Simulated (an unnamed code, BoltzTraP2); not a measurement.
## Band extrema and thermoelectric coefficients of Ca2TeSe (invented, CuAu-ordered zincblende type): cost of one run

unnamed code; DFT PBEsol, scalar-relativistic, plane waves, PAW. The cell holds 4 atoms.

Input file input.yaml:

```yaml
crystal:
  lattice:
    - [4.7828628339, 0.0, 0.0]
    - [0.0, 4.7828628339, 0.0]
    - [0.0, 0.0, 6.7130225915]
  atoms:
    - { symbol: Se, position: [0.0, 0.0, 0.0] }
    - { symbol: Te, position: [0.5, 0.5, 0.5] }
    - { symbol: Ca, position: [0.0, 0.5, 0.2269487174] }
    - { symbol: Ca, position: [0.5, 0.0, 0.7730512826] }
kpoints:
  mp_grid: { grid: [6, 6, 4] }
hamiltonian:
  xc: pbesol
scf:
  occupations: { method: fixed }
output:
  forces: true
  stress: true
  eigenvalues: true
relax:
  adjacent_minimum: "off"
  f_tol: 0.001
  max_steps: 60
  cell: { stress_tol: 0.01 }
```

Launch:

```
> dft run input.yaml --threads 2 --pin off --max-ram 5120MiB --backend cpu --events-out ev --progress --plain --runs-dir out
```

The cutoff in use is 420 eV. For reference, a run of the same kind (4 atoms, 18 k-points, 32 bands and 2,983 plane waves; 31 SCF cycles) took 23 s and 0.44 GiB on the same hardware.

Q: Estimate wall time and peak memory on 2 threads of Arm Neoverse V2, shared host.

A cutoff of 420 eV is a sphere of radius 10.5 Å⁻¹, so a cell of 154 Å³ holds about V·G³/6π² = 3,001 plane waves. At two electrons a band, the 52 electrons need 26 bands, and 6 more are carried. Symmetry cuts the 6×6×4 mesh from 144 to 30 points. The run has 30 k-points, 32 bands and 2,963 plane waves. Taking the work of a cycle as k-points × spins × bands × plane waves, that is 1.7 times the reference, or 37 s at the reference's 31 cycles. The run needed 44 SCF cycles over 7 ionic steps, which makes it about 53 s. One copy of the wavefunctions takes 0.042 GiB at 16 bytes a coefficient, against 0.026 GiB in the reference; grids, projectors and work arrays come on top. Measured: about 47 s, with a peak of 0.46 GiB. The estimate holds within 25 %.

[Launcher and loader lines and one remark on files are left out of these logs.]

[Logs are printed without paths, hosts, clocks, repeated set-up lines and the standing remarks that a program may print on its own settings, such as how far it seeks lower states.]

[Hosts, paths, dates, database ids (printed as entryN), source tags and the programs' standing remarks are cut or masked in the printed files.]
